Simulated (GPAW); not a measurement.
# Work function of 1T-TaSTe monolayer at several levels, part 2 of 3

Wanted: work functions and dipole of 1T-TaSTe monolayer, with the cost of each level.

GPAW 26.7.0; GPAW, PAW setups; layer in a repeated cell with vacuum, relaxation of atoms and in-plane cell (the session's first sound run).

So far, upper work function (eV): step 3 (plane waves, PBE) 5.03; step 4 (RPBE) 4.94.

### Step 5. OptPBE vdW: xc = "optPBE-vdW"

The same geometry under optPBE-vdW, to see how far the functional moves the levels against the vacuum (the van der Waals functionals take revPBE setups).

run.py reads:

```python
import json
import numpy as np
from ase import Atoms
from gpaw import GPAW, PW

slab = Atoms(
    ['Te', 'Ta', 'S'],
    positions=[
        [1.76585, 1.01952, 9.00000],
        [-0.00000, -0.00000, 10.94089],
        [-0.00000, 2.03903, 12.35028]],
    cell=[[3.53171, -0.0, 0.0], [-1.76585, 3.05856, 0.0], [0.0, 0.0, 21.3503]],
    pbc=[True, True, False])

slab.calc = GPAW(mode=PW(400), xc='optPBE-vdW', kpts={'size': (9, 9, 1), 'gamma': True},
                 occupations={'name': 'fermi-dirac', 'width': 0.05}, nbands='160%',
                 convergence={'density': 1e-05}, maxiter=200,
                 poissonsolver={'dipolelayer': 'xy'},
                 symmetry={'tolerance': 1e-3}, txt='slab.txt')
result = {}
energy = slab.get_potential_energy()
fermi = slab.calc.get_fermi_level()
v = slab.calc.get_electrostatic_potential().mean((0, 1)) - fermi
n = slab.calc.get_pseudo_density().mean((0, 1))
L = slab.cell[2, 2]
z = np.arange(len(v)) * L / len(v)
low, high = slab.positions[:, 2].min(), slab.positions[:, 2].max()
below, above = np.interp([low - 6.8, high + 6.8], z, v)
slopes = [np.interp(x, z, np.gradient(v, z)) for x in (low - 6.8, high + 6.8)]
eps = np.array([[slab.calc.get_eigenvalues(k, s) for k in range(len(slab.calc.get_ibz_k_points()))]
                for s in range(slab.calc.get_number_of_spins())]) - fermi
top, bottom = eps[eps < 0].max(), eps[eps > 0].min()
dipole = slab.get_dipole_moment()[2]
print(f'energy {energy:.4f} eV, Fermi level {fermi:.4f} eV, dipole {dipole:.5f} e A')
print(f'potential 6.8 A off the faces, from the Fermi level: lower {below:.4f} eV, upper {above:.4f} eV')
print(f'slope of the potential there: lower {slopes[0]:.5f}, upper {slopes[1]:.5f} eV/A')
print(f'nearest levels on the mesh: {top:.4f} and {bottom:.4f} eV')
print('magnetic moment', round(slab.get_magnetic_moment(), 3))
result.update(energy=energy, fermi=fermi, dipole=dipole, below=below, above=above, slopes=slopes, edges=[top, bottom],
              z=z.tolist(), v=v.tolist(), n=n.tolist(), positions=slab.positions.tolist(),
              forces=slab.get_forces(apply_constraint=False).tolist(), moments=slab.get_magnetic_moments().tolist())
json.dump(result, open('result.json', 'w'))
```

The run is started by

```bash
OMP_NUM_THREADS=1 OPENBLAS_NUM_THREADS=1 python run.py
```

The job ended after 40 s (1 thread of Arm Neoverse V2, shared host; peak memory 0.37 GiB).

Numbers from this step:

| Quantity | Value |
| --- | --- |
| dipole along the normal | -0.05017 e·Å |
| levels nearest the Fermi level on the mesh | -0.02192, 0.1011 eV from the Fermi level |
| upper work function | 5.239 eV |
| lower work function | 4.404 eV |

Table of electrostatic potential energy of an electron (without an applied field's), less the Fermi level, planar mean by z:

z (Å), electrostatic potential energy of an electron (without an applied field's), less the Fermi level, planar mean (eV) and a bar from the least value:
```
      0.0        4.8 ##############################
      0.5        4.4 #############################
      1.0        4.4 #############################
      1.5        4.4 #############################
      2.0        4.4 #############################
      2.5        4.4 #############################
      3.0        4.4 #############################
      3.5        4.4 #############################
      4.0        4.4 #############################
      4.5        4.4 #############################
      5.0        4.4 #############################
      5.5        4.4 #############################
      6.0        4.4 #############################
      6.5        4.3 #############################
      7.0        4.1 #############################
      7.5        3.3 ############################
      8.0        0.4 ########################
      8.5       -9.5 #############
      9.0      -20.9 
      9.5      -10.3 ############
     10.0       -4.2 ###################
     10.5      -11.6 ###########
     11.0      -18.7 ###
     11.5       -9.9 #############
     12.0      -10.2 ############
     12.5      -13.0 #########
     13.0       -0.2 ########################
     13.5        4.1 #############################
     14.0        5.0 ##############################
     14.5        5.2 ##############################
     15.0        5.2 ##############################
     15.5        5.2 ##############################
     16.0        5.2 ##############################
     16.5        5.2 ##############################
     17.0        5.2 ##############################
     17.5        5.2 ##############################
     18.0        5.2 ##############################
     18.5        5.2 ##############################
     19.0        5.2 ##############################
     19.5        5.2 ##############################
     20.0        5.2 ##############################
     20.5        5.2 ##############################
     21.0        5.2 ##############################
```

The upper face's work function is 5.239 eV, against 5.031 eV in the first plane-wave PBE run at this geometry.

### Step 6. Self-consistent run: xc = "vdW-DF2"

The same geometry under vdW-DF2, to see how far the functional moves the levels against the vacuum (the van der Waals functionals take revPBE setups).

Edit run.py of step 5 so:

```diff
@@ -14,3 +14,3 @@
 
-slab.calc = GPAW(mode=PW(400), xc='optPBE-vdW', kpts={'size': (9, 9, 1), 'gamma': True},
+slab.calc = GPAW(mode=PW(400), xc='vdW-DF2', kpts={'size': (9, 9, 1), 'gamma': True},
                  occupations={'name': 'fermi-dirac', 'width': 0.05}, nbands='160%',
```

It took 37 s on 1 thread; peak memory 0.37 GiB.

Numbers from this step:

```
dipole along the normal                    : -0.05054 e·Å
levels nearest the Fermi level on the mesh : -0.02172, 0.08755 eV from the Fermi level
upper work function                        : 5.346 eV
lower work function                        : 4.505 eV
```

Table of electrostatic potential energy of an electron (without an applied field's), less the Fermi level, planar mean by z:

```
z (Å)  electrostatic potential energy of an electron (without an applied field's), less the Fermi level, planar mean (eV)
  0.0                                                                                                                4.93
  0.5                                                                                                                4.50
  1.0                                                                                                                4.50
  1.5                                                                                                                4.50
  2.0                                                                                                                4.50
  2.5                                                                                                                4.50
  3.0                                                                                                                4.50
  3.5                                                                                                                4.50
  4.0                                                                                                                4.50
  4.5                                                                                                                4.50
  5.0                                                                                                                4.50
  5.5                                                                                                                4.50
  6.0                                                                                                                4.48
  6.5                                                                                                                4.43
  7.0                                                                                                                4.21
  7.5                                                                                                                3.39
  8.0                                                                                                               0.343
  8.5                                                                                                               -9.62
  9.0                                                                                                               -21.1
  9.5                                                                                                               -10.5
 10.0                                                                                                               -4.46
 10.5                                                                                                               -11.9
 11.0                                                                                                               -19.0
 11.5                                                                                                               -10.1
 12.0                                                                                                               -10.2
 12.5                                                                                                               -13.0
 13.0                                                                                                              -0.130
 13.5                                                                                                                4.14
 14.0                                                                                                                5.09
 14.5                                                                                                                5.29
 15.0                                                                                                                5.33
 15.5                                                                                                                5.34
 16.0                                                                                                                5.35
 16.5                                                                                                                5.35
 17.0                                                                                                                5.35
 17.5                                                                                                                5.35
 18.0                                                                                                                5.35
 18.5                                                                                                                5.35
 19.0                                                                                                                5.35
 19.5                                                                                                                5.35
 20.0                                                                                                                5.35
 20.5                                                                                                                5.35
 21.0                                                                                                                5.29
```

The upper face's work function is 5.346 eV, against 5.031 eV in the first plane-wave PBE run at this geometry.

### Step 7. Self-consistent run: xc = "LDA"

The same geometry under LDA, to see how far the functional moves the levels against the vacuum.

Edit run.py of step 6 so:

```diff
@@ -14,3 +14,3 @@
 
-slab.calc = GPAW(mode=PW(400), xc='vdW-DF2', kpts={'size': (9, 9, 1), 'gamma': True},
+slab.calc = GPAW(mode=PW(400), xc='LDA', kpts={'size': (9, 9, 1), 'gamma': True},
                  occupations={'name': 'fermi-dirac', 'width': 0.05}, nbands='160%',
```

Elapsed: 28 s, on 1 thread; peak memory 0.19 GiB.

Numbers from this step:

```yaml
dipole_along_the_normal: -0.04656 e·Å
levels_nearest_the_fermi_level_on_the_mesh: -0.02511, 0.1092 eV from the Fermi level
upper_work_function: 5.277 eV
lower_work_function: 4.503 eV
```

The electrostatic potential energy of an electron (without an applied field's), less the Fermi level, planar mean by z:

z (Å), electrostatic potential energy of an electron (without an applied field's), less the Fermi level, planar mean (eV) and a bar from the least value:
```
        0        4.9 ##############################
        1        4.5 #############################
        2        4.5 #############################
        3        4.5 #############################
        4        4.5 #############################
        5        4.5 #############################
        6        4.5 #############################
        7        4.3 #############################
        8        0.6 #########################
        9      -20.6 
       10       -3.8 ###################
       11      -18.3 ###
       12       -9.9 ############
       13        0.0 ########################
       14        5.1 ##############################
       15        5.3 ##############################
       16        5.3 ##############################
       17        5.3 ##############################
       18        5.3 ##############################
       19        5.3 ##############################
       20        5.3 ##############################
       21        5.2 ##############################
```

The upper face's work function is 5.277 eV, against 5.031 eV in the first plane-wave PBE run at this geometry.

### Step 8. Self-consistent run: xc = "revPBE"

The same geometry under revPBE, to see how far the functional moves the levels against the vacuum.

Edit run.py of step 7 so:

```diff
@@ -14,3 +14,3 @@
 
-slab.calc = GPAW(mode=PW(400), xc='LDA', kpts={'size': (9, 9, 1), 'gamma': True},
+slab.calc = GPAW(mode=PW(400), xc='revPBE', kpts={'size': (9, 9, 1), 'gamma': True},
                  occupations={'name': 'fermi-dirac', 'width': 0.05}, nbands='160%',
```

Wall time 30 s (1 thread); peak memory 0.2 GiB.

This step gave:

```
dipole along the normal                    : -0.05092 e·Å
levels nearest the Fermi level on the mesh : -0.02169, 0.1182 eV from the Fermi level
upper work function                        : 4.938 eV
lower work function                        : 4.091 eV
```

The upper face's work function is 4.938 eV, against 5.031 eV in the first plane-wave PBE run at this geometry.

### Step 9. Real-space grid: mode = "fd"

A real-space grid is a second complete basis, so it checks the plane-wave result.

Edit run.py of step 8 so:

```diff
@@ -3,3 +3,3 @@
 from ase import Atoms
-from gpaw import GPAW, PW
+from gpaw import GPAW
 
@@ -14,3 +14,3 @@
 
-slab.calc = GPAW(mode=PW(400), xc='revPBE', kpts={'size': (9, 9, 1), 'gamma': True},
+slab.calc = GPAW(mode='fd', h=0.18, xc='PBE', kpts={'size': (9, 9, 1), 'gamma': True},
                  occupations={'name': 'fermi-dirac', 'width': 0.05}, nbands='160%',
```

Wall time 59 s (1 thread); peak memory 0.38 GiB.

Numbers from this step:

```yaml
dipole_along_the_normal: -0.04942 e·Å
levels_nearest_the_fermi_level_on_the_mesh: -0.02264, 0.1185 eV from the Fermi level
upper_work_function: 5.032 eV
lower_work_function: 4.204 eV
```

Electrostatic potential energy of an electron (without an applied field's), less the Fermi level, planar mean against z:

```
z (Å)  electrostatic potential energy of an electron (without an applied field's), less the Fermi level, planar mean (eV)
    0                                                                                                                4.62
    1                                                                                                                4.20
    2                                                                                                                4.20
    3                                                                                                                4.20
    4                                                                                                                4.20
    5                                                                                                                4.20
    6                                                                                                                4.19
    7                                                                                                                3.97
    8                                                                                                               0.309
    9                                                                                                               -21.0
   10                                                                                                               -4.16
   11                                                                                                               -18.6
   12                                                                                                               -10.1
   13                                                                                                              -0.209
   14                                                                                                                4.81
   15                                                                                                                5.02
   16                                                                                                                5.03
   17                                                                                                                5.03
   18                                                                                                                5.03
   19                                                                                                                5.03
   20                                                                                                                5.03
   21                                                                                                                5.03
```

The upper face's work function is 5.032 eV, against 5.031 eV in the first plane-wave PBE run at this geometry.

(Continued in part 3 of 3.)

[Logs are printed without paths, hosts, clocks, repeated set-up lines and the standing remarks that a program may print on its own settings, such as how far it seeks lower states.]

[Hosts, paths, dates, database ids (printed as entryN), source tags and the programs' standing remarks are cut or masked in the printed files.]
